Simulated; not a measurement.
# Bands, cutoff and cost in G0W0 for BiB (4H polytype) (P6_3mc), part 2 of 2

Aim: see how the G0W0 gap of BiB (4H polytype) (P6_3mc) on PBE moves with empty bands and screening cutoff, and what each rung costs.

G0W0 on PBE, plane waves, PAW. Known limits of the many-body steps: not at the basis limit; model gap, bands may invert with spin-orbit coupling; screening runs away on this mesh; no spin-orbit coupling; coarse k mesh.

So far. Step 2 (82 empty bands, screening to 36 eV): The gap on the mesh goes from 0.19 eV to 0.37 eV, a correction of +0.18 eV. The program marks an edge row as in doubt. Between the two edge states, bare exchange in place of the xc potential would open the gap by 4.18 eV, and correlation takes back 4.00 eV. Step 3 (232 empty bands, screening to 72 eV): Against the run with 6×6×2 mesh, 82 empty bands, screening to 36 eV, the gap moves by +0.09 eV.

The structure was built from a prototype and need not be the compound's stable phase.

### Step 4. 500 empty bands, screening to 120 eV

The input, input.yaml:

```yaml
crystal:
  lattice:
    - [3.8956272968, 0.0, 0.0]
    - [-1.9478136484, 3.3737122027, 0.0]
    - [0.0, 0.0, 12.7602919113]
  atoms:
    - { symbol: B, position: [0.0, 0.0, 0.0004571309] }
    - { symbol: B, position: [0.3333333333, 0.6666666667, 0.2494352804] }
    - { symbol: B, position: [0.0, 0.0, 0.5004571309] }
    - { symbol: B, position: [0.6666666667, 0.3333333333, 0.7494352804] }
    - { symbol: Bi, position: [0.0, 0.0, 0.187221663] }
    - { symbol: Bi, position: [0.3333333333, 0.6666666667, 0.4378859257] }
    - { symbol: Bi, position: [0.0, 0.0, 0.687221663] }
    - { symbol: Bi, position: [0.6666666667, 0.3333333333, 0.9378859257] }
kpoints:
  mp_grid: { grid: [6, 6, 2] }
hamiltonian:
  xc: pbe
scf:
  occupations: { method: fixed }
gw:
  n_empty_bands: 500
  ecut_chi: 120.0
  qp_bands: [v2, c2]
  qp_kpoints: band_edges
  screening: { model: contour_deformation }
```

The run is started by

```
$ dft run input.yaml --threads 8 --pin off --max-ram 17510MiB --backend cpu --events-out ev --progress --plain --runs-dir out
```

Numbers of over 12 decimals in the logs are rounded to 6 here.

Log:

```text
[...]
Crystal: 8 atoms, lattice volume = 167.705 Å³
Basis set: ecut = 420 eV, 3319 PW (Γ)
Bands: 44, of which v1, the nominal top of the filled ones, is band 36 counted from 1 (35 counted from 0)
Symmetry: 12 space group operations
[...]
k-points: 14 of 72
[...]
1    38     10.6925   -10.3097    -3.6775   -14.0337  0.7397    10.7391    10.7390  root
[...]
13    35      7.6884   -14.8741     1.6025   -12.8922  0.7199     7.2936     7.3091  root
    13    36      7.6884   -14.8741     1.6025   -12.8922  0.7199     7.2936     7.3091  root
    13    37     11.9053    -7.8678    -4.0149   -11.8182  0.7464    11.8411    11.8408  root
    13    38     11.9053    -7.8678    -4.0149   -11.8182  0.7464    11.8411    11.8408  root
[key lines of the parts left out:]
SCF converged after 7 iterations
Free energy (F): -50203.414146 eV
Fermi energy:    10.392892 eV
```

Elapsed: 9.7 min, on 8 threads of Arm Neoverse V2, shared host; peak memory 6.9 GiB.

Numbers from this step:

```yaml
bands_summed: 536
rpa_eps_infinity_on_this_mesh_eigenvalues: 103.5, 283.4, 283.4
plane_waves_in_the_screening_matrix: 515
g0w0_gap_on_the_mesh: 0.4786 eV
k_of_the_valence_top: 0, 0, 0
k_of_the_conduction_bottom: 0, 0, 0
starting_gap_on_the_mesh: 0.1879 eV
least_direct_g0w0_gap_on_the_computed_points: 0.4786 eV
```

Against the run with 6×6×2 mesh, 232 empty bands, screening to 72 eV, the gap moves by +0.013 eV.

### Step 5. Changing the frequency model: 6×6×2 mesh, 500 empty bands, screening to 120 eV, plasmon pole

A plasmon pole stands in for the full frequency dependence of the screening; this run shows what that costs in accuracy.

input.yaml, as its differences from that of step 4:

```diff
@@ -25,2 +25,2 @@
   qp_kpoints: band_edges
-  screening: { model: contour_deformation }
+  screening: { model: godby_needs }
```

Log:

```text
[...]
Crystal: 8 atoms, lattice volume = 167.705 Å³
Basis set: ecut = 420 eV, 3319 PW (Γ)
Bands: 44, of which v1, the nominal top of the filled ones, is band 36 counted from 1 (35 counted from 0)
Symmetry: 12 space group operations
[...]
k-points: 14 of 72
[...]
1    38     10.6925   -10.3097    -3.6505   -14.0337  0.7859    10.7661    10.7661  root
[...]
13    35      7.6884   -14.8741     1.5336   -12.8922  0.7802     7.2390     7.2402  root
    13    36      7.6884   -14.8741     1.5336   -12.8922  0.7802     7.2390     7.2402  root
    13    37     11.9053    -7.8678    -4.0165   -11.8182  0.7948    11.8392    11.8392  root
    13    38     11.9053    -7.8678    -4.0165   -11.8182  0.7948    11.8392    11.8392  root
[key lines of the parts left out:]
SCF converged after 7 iterations
Free energy (F): -50203.414146 eV
Fermi energy:    10.392892 eV
```

It took 5.7 min on 8 threads; peak memory 7 GiB; 42 min of CPU time.

Numbers from this step:

| Property | Result |
| --- | --- |
| bands summed | 536 |
| plasmon-pole fit frequency | 24.33 eV |
| RPA ε∞ on this mesh (eigenvalues) | 103.5, 283.4, 283.4 |
| plane waves in the screening matrix | 515 |
| G0W0 gap on the mesh | 0.5249 eV |
| k of the valence top | 0, 0, 0 |
| k of the conduction bottom | 0, 0, 0 |
| starting gap on the mesh | 0.1879 eV |
| least direct G0W0 gap on the computed points | 0.5249 eV |

Against the run with 6×6×2 mesh, 500 empty bands, screening to 120 eV, the gap moves by +0.05 eV.

### Step 6. The runs together

Times are wall times on 8 threads of Arm Neoverse V2, shared host, good to a factor of about two.

```
 mesh        files            frequency  bands summed  cutoff (eV)  start (eV)  G0W0 (eV)     time  host memory (GiB)
6×6×2  default PAW  contour deformation           118           36       0.188      0.372     30 s                1.2
6×6×2  default PAW  contour deformation           268           72       0.188      0.466  1.8 min                2.7
6×6×2  default PAW  contour deformation           536          120       0.188      0.479  9.7 min                6.9
6×6×2  default PAW         plasmon pole           536          120       0.188      0.525  5.7 min                7.0
```

How the two edges are built up, in eV (the quasiparticle level is the starting level plus Σx plus Σc less Vxc):

```csv
run,edge,start,Σx,Σc,Vxc,Z,QP
118 bands,valence top,10.39,-14.76,1.16,-14.16,0.75,10.95
118 bands,conduction bottom,10.58,-11.02,-2.83,-14.59,0.75,11.32
268 bands,valence top,10.39,-14.76,0.63,-14.16,0.74,10.42
268 bands,conduction bottom,10.58,-11.02,-3.27,-14.59,0.74,10.89
536 bands,valence top,10.39,-14.76,0.36,-14.16,0.74,10.15
536 bands,conduction bottom,10.58,-11.02,-3.52,-14.59,0.74,10.63
```

### Step 7. Outcome

```
118 bands, 36 eV                    : 0.372 eV
268 bands, 72 eV                    : 0.466 eV
536 bands, 120 eV                   : 0.479 eV
estimated limit in bands and cutoff : 0.49 eV
mesh and start                      : 6×6×2, PBE
```

What this shows: A line in one over the bands through the two highest rungs gives 0.49 eV, +0.01 eV from the top rung; the pair below gives 0.54 eV, so the series converges faster than that law. The rungs stand 0.12 eV (118 bands), 0.03 eV (268 bands) and 0.01 eV (536 bands) from it. From 118 to 536 bands the gap moves by +0.11 eV while the time grows 19-fold. Σc changes by −0.80 eV at the valence top and −0.69 eV at the conduction bottom, so the levels themselves move more than the gap between them. The plasmon-pole model gives +0.05 eV against contour deformation, 16 % of the correction. The cheapest rung within 0.1 eV of this estimate is that with 268 bands (1.8 min). The 6×6×2 mesh is coarse for this cell (its supercell is 23 Å along the shortest edge). The RPA ε∞ on it, from the PBE start, is 103.55 and 283.41; such meshes misread the long-range screening, most where the gap is narrow. Where an edge is built on 6p states of lead, bismuth or thallium, scalar-relativistic gaps usually stand too wide, by a few tenths to over one eV. With atoms this heavy and so narrow a gap, spin-orbit coupling can invert the bands. These scalar-relativistic gaps are then model values, not to be set against experiment, and a spin-orbit change taken from DFT can't simply be added. On this mesh the RPA ε∞ passes 90, more than nearly any semiconductor shows; a coarse mesh does this where one point with a narrow direct gap carries much weight. The screening is then too strong, and the G0W0 gap should not be taken as the material's.

[Paths, hosts, dates, memory and timing lines, banners, echoed tables and standing remarks are left out of the program output.]

[Logs are printed without paths, hosts, clocks, repeated set-up lines and the standing remarks that a program may print on its own settings, such as how far it seeks lower states.]

[Runs of the session that timed out or met a known fault of the program may be left out.]

[Cells called generated may have been cut or substituted from an entry of the Crystallography Open Database or the Materials Project.]

[Hosts, paths, dates, database ids (printed as entryN), source tags and the programs' standing remarks are cut or masked in the printed files.]
